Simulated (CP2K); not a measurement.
## NEXAFS of water dimer from linear-response TDDFT

Aim: the absorption lines of gas-phase water dimer (O K edge), atom by atom, and how they depend on functional, basis and the core-level correction.

Calculated with CP2K 2026.2; linear-response TDDFT with core-valence separation, all-electron GAPW.

Report form: the programs' logs are mostly left out.

## (1) Set-up

Bond lengths: O1–H3 0.973 Å, O1–H4 0.973 Å, O2–H5 0.983 Å, O2–H6 0.969 Å. Angles: H3–O1–H4 102.8°, H5–O2–H6 101.3°.

## (2) Geometry

The start structure is a rough guess, built from the bonding pattern.

Contents of run.inp:

```
&GLOBAL
  PROJECT mol
  RUN_TYPE GEO_OPT
  PRINT_LEVEL LOW
  PREFERRED_DIAG_LIBRARY SCALAPACK
&END GLOBAL
&MOTION
  &GEO_OPT
    OPTIMIZER BFGS
    MAX_ITER 160
    MAX_FORCE 1.0E-3
    RMS_FORCE 6.0E-4
    MAX_DR 2.0E-2
    RMS_DR 1.0E-2
  &END GEO_OPT
&END MOTION
&FORCE_EVAL
  &DFT
    BASIS_SET_FILE_NAME BASIS_MOLOPT_UZH
    POTENTIAL_FILE_NAME POTENTIAL_UZH
    CHARGE 0
    &MGRID
      CUTOFF 320
      REL_CUTOFF 40
    &END MGRID
    &SCF
      EPS_SCF 1.0E-6
      MAX_SCF 60
    &END SCF
    &XC
      &XC_FUNCTIONAL PBE
      &END XC_FUNCTIONAL
    &END XC
  &END DFT
  &SUBSYS
    &CELL
      ABC 10 10 10
      PERIODIC XYZ
    &END CELL
    &TOPOLOGY
      &CENTER_COORDINATES
      &END CENTER_COORDINATES
    &END TOPOLOGY
    &COORD
      O    -0.382600   -0.963500   -0.057500
      O     0.489800    1.644700   -0.043900
      H    -1.189800   -1.300900    0.367400
      H    -0.214100   -1.621400   -0.753800
      H     0.105800    0.743100   -0.120300
      H     1.190900    1.498000    0.608100
    &END COORD
    &KIND O
      BASIS_SET TZV2P-MOLOPT-PBE-GTH-q6
      POTENTIAL GTH-PBE-q6
    &END KIND
    &KIND H
      BASIS_SET TZV2P-MOLOPT-PBE-GTH-q1
      POTENTIAL GTH-PBE-q1
    &END KIND
  &END SUBSYS
&END FORCE_EVAL
```

The run is started by

```
$ OMP_NUM_THREADS=2 cp2k.psmp -i run.inp -o run.out
```

Wall time 2.2 min (2 threads of Arm Neoverse V1, shared host); peak memory 0.6 GiB.

The optimisation converged. Bond lengths (Å): O–H 0.971 to 0.980.

## (3) O K edge, PBEh(45%), aug-cc-pVTZ

These atoms are excited: O1 (bonded to 2 H, takes 1 H bond) and O2 (bonded to 2 H, gives 1 H bond).

Contents of run.inp:

```
&GLOBAL
  PROJECT mol
  RUN_TYPE ENERGY
  PRINT_LEVEL LOW
  PREFERRED_DIAG_LIBRARY SCALAPACK
&END GLOBAL
&FORCE_EVAL
  &DFT
    BASIS_SET_FILE_NAME EMSL_BASIS_SETS
    POTENTIAL_FILE_NAME POTENTIAL
    AUTO_BASIS RI_XAS MEDIUM
    CHARGE 0
    &MGRID
      CUTOFF 300
      REL_CUTOFF 50
      NGRIDS 5
    &END MGRID
    &QS
      METHOD GAPW
    &END QS
    &POISSON
      PERIODIC NONE
      PSOLVER WAVELET
    &END POISSON
    &SCF
      SCF_GUESS ATOMIC
      EPS_SCF 1.0E-07
      MAX_SCF 60
    &END SCF
    &XC
      &XC_FUNCTIONAL
        &HYB_GGA_XC_PBEH
          _BETA 0.45
        &END HYB_GGA_XC_PBEH
      &END XC_FUNCTIONAL
      &HF
        FRACTION 0.45
        &MEMORY
          MAX_MEMORY 4800
        &END MEMORY
      &END HF
    &END XC
    &XAS_TDP
      &DONOR_STATES
        DEFINE_EXCITED BY_INDEX
        ATOM_LIST 1 2
        STATE_TYPES 1s 1s
        N_SEARCH 2
        LOCALIZE
      &END DONOR_STATES
      TAMM_DANCOFF T
      N_EXCITED 24
      GRID O 150 200
      &KERNEL
        RI_REGION 3
        &XC_FUNCTIONAL
          &HYB_GGA_XC_PBEH
            _BETA 0.45
          &END HYB_GGA_XC_PBEH
        &END XC_FUNCTIONAL
        &EXACT_EXCHANGE
          FRACTION 0.45
        &END EXACT_EXCHANGE
      &END KERNEL
    &END XAS_TDP
    &LOCALIZE
    &END LOCALIZE
  &END DFT
  &SUBSYS
    &CELL
      ABC 12 12 12
      PERIODIC NONE
    &END CELL
    &TOPOLOGY
      &CENTER_COORDINATES
      &END CENTER_COORDINATES
    &END TOPOLOGY
    &COORD
      O    -0.405385   -1.055910   -0.045404
      O     0.523627    1.634921   -0.044773
      H    -1.275983   -1.305064    0.307236
      H    -0.275100   -1.637083   -0.814449
      H     0.214704    0.704582   -0.036704
      H     1.218136    1.658554    0.634094
    &END COORD
    &KIND O
      BASIS_SET aug-cc-pVTZ
      POTENTIAL ALL
    &END KIND
    &KIND H
      BASIS_SET aug-cc-pVTZ
      POTENTIAL ALL
    &END KIND
  &END SUBSYS
&END FORCE_EVAL
```

Wall time 54 s (2 threads); peak memory 1.8 GiB.

184 basis functions. The leading line of an atom is its first one with 35 % of the strongest within 2.5 eV of its lowest line over the strength cut. The first lines with a strength over 0.0015, states within 0.01 eV together:

| atom | energy (eV) | states | strength, one atom |
| --- | --- | --- | --- |
| O1 (bonded to 2 H, takes 1 H bond) | 529.62 | 1 | 0.0145 |
|  | 531.08 | 1 | 0.0333 |
|  | 532.43 | 1 | 0.0060 |
|  | 532.90 | 1 | 0.0109 |
|  | 533.60 | 1 | 0.0035 |
|  | 533.67 | 1 | 0.0089 |
|  | 533.77 | 1 | 0.0038 |
| O2 (bonded to 2 H, gives 1 H bond) | 529.09 | 1 | 0.0121 |
|  | 530.10 | 1 | 0.0093 |
|  | 531.13 | 1 | 0.0030 |
|  | 531.45 | 1 | 0.0050 |
|  | 531.96 | 1 | 0.0101 |
|  | 532.39 | 1 | 0.0112 |
|  | 532.49 | 1 | 0.0090 |

On this uncorrected scale the thresholds (GW2X ionisation energy less its shift, from the run below) lie at O1 533.6 and O2 531.8 eV; lines above them are discretised continuum.

Broadened with Gaussians of full width 0.5 eV, alike atoms added (oscillator strength per eV; rows of zeros left out):

| E (eV) | sum | O1 | O2 |
| --- | --- | --- | --- |
| 528.50 | 0.001 | 0.000 | 0.001 |
| 528.75 | 0.006 | 0.000 | 0.006 |
| 529.00 | 0.021 | 0.000 | 0.021 |
| 529.25 | 0.023 | 0.006 | 0.017 |
| 529.50 | 0.027 | 0.023 | 0.004 |
| 529.75 | 0.028 | 0.023 | 0.005 |
| 530.00 | 0.021 | 0.006 | 0.016 |
| 530.25 | 0.014 | 0.000 | 0.014 |
| 530.50 | 0.004 | 0.001 | 0.003 |
| 530.75 | 0.020 | 0.018 | 0.001 |
| 531.00 | 0.063 | 0.058 | 0.006 |
| 531.25 | 0.057 | 0.046 | 0.011 |
| 531.50 | 0.021 | 0.009 | 0.012 |
| 531.75 | 0.016 | 0.001 | 0.016 |
| 532.00 | 0.025 | 0.002 | 0.024 |
| 532.25 | 0.042 | 0.008 | 0.034 |
| 532.50 | 0.056 | 0.014 | 0.042 |
| 532.75 | 0.046 | 0.019 | 0.027 |
| 533.00 | 0.029 | 0.019 | 0.010 |
| 533.25 | 0.012 | 0.010 | 0.002 |
| 533.50 | 0.031 | 0.021 | 0.009 |
| 533.75 | 0.054 | 0.028 | 0.026 |
| 534.00 | 0.029 | 0.010 | 0.019 |
| 534.25 | 0.005 | 0.001 | 0.003 |
| 534.50 | 0.001 | 0.001 | 0.000 |
| 534.75 | 0.006 | 0.005 | 0.001 |
| 535.00 | 0.012 | 0.009 | 0.003 |
| 535.25 | 0.009 | 0.005 | 0.005 |
| 535.50 | 0.007 | 0.001 | 0.006 |
| 535.75 | 0.012 | 0.001 | 0.011 |
| 536.00 | 0.024 | 0.005 | 0.019 |
| 536.25 | 0.033 | 0.012 | 0.022 |
| 536.50 | 0.017 | 0.007 | 0.009 |
| 536.75 | 0.003 | 0.002 | 0.001 |
| 537.25 | 0.001 | 0.001 | 0.000 |
| 537.50 | 0.002 | 0.002 | 0.000 |
| 537.75 | 0.005 | 0.005 | 0.001 |
| 538.00 | 0.013 | 0.005 | 0.008 |
| 538.25 | 0.033 | 0.002 | 0.031 |
| 538.50 | 0.038 | 0.003 | 0.035 |
| 538.75 | 0.025 | 0.014 | 0.011 |
| 539.00 | 0.026 | 0.023 | 0.003 |
| 539.25 | 0.035 | 0.031 | 0.004 |

## (4) GW2X correction, O K edge

Changed: GW2X switched on. The orbitals of the earlier run with this functional and basis are copied in, so most of the SCF is skipped.

run.inp, as its differences from that of step 3:

```diff
@@ -25,3 +25,3 @@
     &SCF
-      SCF_GUESS ATOMIC
+      SCF_GUESS RESTART
       EPS_SCF 1.0E-07
@@ -64,2 +64,4 @@
       &END KERNEL
+      &GW2X
+      &END GW2X
     &END XAS_TDP
```

Run time: 23 s. Hardware: 2 threads; peak memory 2 GiB.

The closing ENERGY line (-152.119 Ha) differs from the SCF total energy (-152.768 Ha); it is printed after the GW2X step and isn't used here.

Against PBEh(45%) in aug-cc-pVTZ, the leading lines move by +4.33 eV (O1, to 533.95) and +4.25 eV (O2, to 533.34).

| atom | GW2X shift (eV) | core ionisation energy (eV) | leading line (eV) | term value (eV) |
| --- | --- | --- | --- | --- |
| O1 | 4.33 | 537.93 | 533.95 | 3.98 |
| O2 | 4.26 | 536.08 | 533.34 | 2.74 |

## (5) Another basis, O K edge

Changed: basis from aug-cc-pVTZ to 6-31G*.

run.inp, as its differences from that of step 3:

```diff
@@ -86,3 +86,3 @@
     &KIND O
-      BASIS_SET aug-cc-pVTZ
+      BASIS_SET 6-31G*
       POTENTIAL ALL
@@ -90,3 +90,3 @@
     &KIND H
-      BASIS_SET aug-cc-pVTZ
+      BASIS_SET 6-31G*
       POTENTIAL ALL
```

The job ended after 23 s (2 threads; peak memory 1 GiB).

Against PBEh(45%) in aug-cc-pVTZ, the leading lines move by +0.79 eV (O1, to 530.41) and +0.89 eV (O2, to 529.98); the strength of O1's goes from 0.0145 to 0.0203. The next line of O1 over the strength cut lies 1.40 eV higher, against 1.46.

| atom | energy (eV) | states | strength, one atom |
| --- | --- | --- | --- |
| O1 (bonded to 2 H, takes 1 H bond) | 530.41 | 1 | 0.0203 |
|  | 531.81 | 1 | 0.0468 |
|  | 535.45 | 1 | 0.0084 |
|  | 538.06 | 1 | 0.0111 |
| O2 (bonded to 2 H, gives 1 H bond) | 529.98 | 1 | 0.0244 |
|  | 531.41 | 1 | 0.0206 |
|  | 533.90 | 1 | 0.0264 |
|  | 548.58 | 1 | 0.1015 |

## (6) The O K edge level by level

| level | exact exchange (%) | O1 (eV) | O2 (eV) |
| --- | --- | --- | --- |
| PBEh(45%) | 45 | 529.62 | 529.09 |
| PBEh(45%) + GW2X | 45 | 533.95 | 533.34 |

Leading lines.

## (7) Results

```json
{"O 1s ionisation energy, PBEh(45%) + GW2X": "O1 537.93 and O2 536.08 eV", "O K edge, leading lines, PBEh(45%) + GW2X": "O1 533.95 eV and O2 533.34 eV"}
```

In words: At PBEh(45%) + GW2X the leading lines run from O2 (bonded to 2 H, gives 1 H bond) to O1 (bonded to 2 H, takes 1 H bond) over 0.61 eV. Lines are vertical, at one geometry, with no vibrational structure. GW2X ionisation energies and lines can be off by 1 to 2 eV either way, and a good line position may hide errors that cancel. These values hold no scalar relativity, about 0.4 eV for O 1s. Rydberg lines, and the discretised continuum above threshold, depend on the basis and the box. This is one low-energy arrangement of the cluster, relaxed without a dispersion correction; others exist.

[Logs are printed without paths, hosts, clocks, repeated set-up lines and the standing remarks that a program may print on its own settings, such as how far it seeks lower states.]

[Hosts, paths, dates, database ids (printed as entryN), source tags and the programs' standing remarks are cut or masked in the printed files.]
